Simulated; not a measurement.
# Simulated STM of Cr2NF2 MXene, 2 layers, AA, part 3 of 3

What would an STM show on Cr2NF2 MXene, 2 layers, AA at several biases?

Plane-wave DFT, LDA, built-in PAW (the session's first sound run).

So far, work function, upper face (eV): step 3 (band densities for the images, LDA) 5.51; step 4 (another functional: hamiltonian.xc = "rpbe") 5.28.

In doubt: warnings of the run leave room for a lower electronic state (step 5), so energies may not be the lowest and differences between runs may mislead.

### 5. Another functional: hamiltonian.xc = "r2scan" (continued)

Site moment by atom:

```tsv
atom	site moment (μB)
F1	0.02
Cr2	1.53
N3	-0.06
Cr4	1.53
F5	0.02
F6	-0.02
Cr7	-1.53
N8	0.06
Cr9	-1.53
F10	-0.02
```

The work function comes to 5.48 eV, -0.03 eV from the first level.

### 6. Varying the input

This step: plane-wave DFT, LDA, built-in PAW; Tersoff-Hamann images.

A run with a changed input: it repeats the earlier run that gave the images with kpoints.mp_grid.grid from [24, 24, 1] to [6, 6, 1]; its output block differs too.

input.yaml

```yaml
crystal:
  lattice:
    - [2.9687018067, 0.0, 0.0]
    - [-1.4843509034, 2.5709711809, 0.0]
    - [0.0, 0.0, 27.5853217169]
  atoms:
    - { symbol: F, position: [0.3333333333, 0.6666666667, 0.3081348874], spin: 0.05 }
    - { symbol: Cr, position: [0.6666666667, 0.3333333333, 0.3520682192], spin: 1.21 }
    - { symbol: "N", position: [0.0, 0.0, 0.3840400719], spin: -0.06 }
    - { symbol: Cr, position: [0.3333333333, 0.6666666667, 0.4160271102], spin: 1.21 }
    - { symbol: F, position: [0.6666666667, 0.3333333333, 0.4598695672], spin: 0.05 }
    - { symbol: F, position: [0.3333333333, 0.6666666667, 0.5401304378], spin: -0.05 }
    - { symbol: Cr, position: [0.6666666667, 0.3333333333, 0.5839728938], spin: -1.21 }
    - { symbol: "N", position: [0.0, 0.0, 0.6159599278], spin: 0.06 }
    - { symbol: Cr, position: [0.3333333333, 0.6666666667, 0.6479317789], spin: -1.21 }
    - { symbol: F, position: [0.6666666667, 0.3333333333, 0.6918651126], spin: -0.05 }
magnetization:
  spin_polarized: true
kpoints:
  mp_grid: { grid: [6, 6, 1] }
hamiltonian:
  xc: lda
scf:
  occupations: { method: fermi_dirac, width: 0.05 }
  convergence: { dr2_threshold: 1.0e-09 }
  n_extra_bands: 18
efield:
  axis: 3
  dipole_correction: true
  ramp_position: 0.97
  ramp_width: 0.06
output:
  band_densities: [{ e_range: [-1.5, 0] }, { e_range: [0, 1.5] }]
  write_potential: true
  write_density: true
  volumetric_format: npy
basis:
  ecutwfc: "600 eV"
```

Started as:

```bash
> dft run input.yaml --threads 4 --pin off --max-ram 6144MiB --backend cpu --events-out ev --progress --plain --runs-dir out
```

Wall time 2.6 min (4 threads of Arm Neoverse N1, shared host); peak memory 1.2 GiB; 10 min of CPU time.

```tsv
quantity	this run	earlier run	difference
work function, upper face (eV)	5.492	5.510	-0.018
decay constant at -1.5 V (Å⁻¹)	1.349	1.359	-0.0097
corrugation at -1.5 V, setpoint from 3 Å (Å)	0.06779	0.09238	-0.025
corrugation at -1.5 V, setpoint from 3 Å, polarised tip (Å)	0.06803	0.09387	-0.026
decay constant at +1.5 V (Å⁻¹)	1.217	1.223	-0.0058
corrugation at +1.5 V, setpoint from 3 Å (Å)	0.08902	0.09159	-0.0026
```

What moves beyond 0.01 in its unit (for the dipole 0.5 % and 5e-5 e·Å, for corrugations under 0.1 Å a tenth of their size): corrugation at -1.5 V, setpoint from 3 Å, polarised tip (-0.0258 Å), corrugation at -1.5 V, setpoint from 3 Å (-0.0246 Å) and work function, upper face (-0.018 eV).

The change shows in the results, which are not taken further.

### 7. A changed input

Another changed input: it repeats the earlier run that gave the images with efield.dipole_correction from true to false and efield.amplitude to 0.1; its output block differs too.

input.yaml, as its differences from that of step 6:

```diff
@@ -19,3 +19,3 @@
 kpoints:
-  mp_grid: { grid: [6, 6, 1] }
+  mp_grid: { grid: [24, 24, 1] }
 hamiltonian:
@@ -28,5 +28,6 @@
   axis: 3
-  dipole_correction: true
+  dipole_correction: false
   ramp_position: 0.97
   ramp_width: 0.06
+  amplitude: 0.1
 output:
```

Elapsed: 26 min, on 4 threads; peak memory 5.3 GiB.

```tsv
quantity	this run	earlier run	difference
dipole along the normal (e·Å)	0.07451	2.22e-6	0.075
total moment (μB)	0.02028	4.09e-7	0.020
decay constant at -1.5 V (Å⁻¹)	1.426	1.359	0.067
corrugation at -1.5 V, setpoint from 3 Å (Å)	0.09452	0.09238	0.0021
corrugation at -1.5 V, setpoint from 3 Å, polarised tip (Å)	0.09602	0.09387	0.0021
decay constant at +1.5 V (Å⁻¹)	1.303	1.223	0.079
corrugation at +1.5 V, setpoint from 3 Å (Å)	0.09613	0.09159	0.0045
```

The applied field differs between the two, so the dipoles differ in any case.

With the dipole correction off, the periodic images add a field of their own to the typed one.

Besides the dipole, what moves beyond 0.01 in its unit (for the dipole 0.5 % and 5e-5 e·Å, for corrugations under 0.1 Å a tenth of their size): decay constant at +1.5 V (+0.0795 Å⁻¹), decay constant at -1.5 V (+0.067 Å⁻¹) and total moment (+0.0203 μB).

These numbers are not those of the isolated slab.

### 8. Summary of results

- work function: 5.51 eV
- filled states, sample bias -1 V, setpoint the mean density at 3 Å: corrugation 0.073 Å, highest over F
- filled states, sample bias -1 V, setpoint the mean density at 5 Å: corrugation 0.012 Å, highest over F
- filled states, sample bias -1.5 V, setpoint the mean density at 3 Å: corrugation 0.092 Å, highest over F
- filled states, sample bias -1.5 V, setpoint the mean density at 5 Å: corrugation 0.015 Å, highest over F
- filled states, sample bias -2.5 V, setpoint the mean density at 3 Å: corrugation 0.12 Å, highest over F
- filled states, sample bias -2.5 V, setpoint the mean density at 5 Å: corrugation 0.018 Å, highest over F
- empty states, sample bias +1 V, setpoint the mean density at 3 Å: corrugation 0.13 Å, highest over F
- empty states, sample bias +1 V, setpoint the mean density at 5 Å: corrugation 0.026 Å, highest over F
- empty states, sample bias +1.5 V, setpoint the mean density at 3 Å: corrugation 0.092 Å, highest over F
- empty states, sample bias +1.5 V, setpoint the mean density at 5 Å: corrugation 0.015 Å, highest over F
- empty states, sample bias +2.5 V, setpoint the mean density at 3 Å: corrugation 0.10 Å, highest over F
- empty states, sample bias +2.5 V, setpoint the mean density at 5 Å: corrugation 0.022 Å, highest over F

The bright spots lie over F in the filled states and over F in the empty states, with corrugations from 0.012 to 0.13 Å. Between 3 and 5 Å the density falls as exp(−2κz) with κ from 1.22 to 1.38 Å⁻¹, so the current drops by a factor of 12 to 16 per ångström. A spin-polarised tip changes the corrugation; over all biases run the largest change is from 0.13 to 0.12 Å. The Tersoff-Hamann model takes an s-wave tip and leaves out forces between tip and sample. The program found another magnetic order that lies lower in at least one run, so the order shown is not the ground state. The program flags that a lower electronic or magnetic state may exist in some of these runs, so differences between them are in doubt. The MXene's terminations sit over the metal atoms of its far layer; the site over carbon or nitrogen, which some compounds prefer, was not run.

[Logs are printed without paths, hosts, clocks, repeated set-up lines and the standing remarks that a program may print on its own settings, such as how far it seeks lower states.]

[Hosts, paths, dates, database ids (printed as entryN), source tags and the programs' standing remarks are cut or masked in the printed files.]
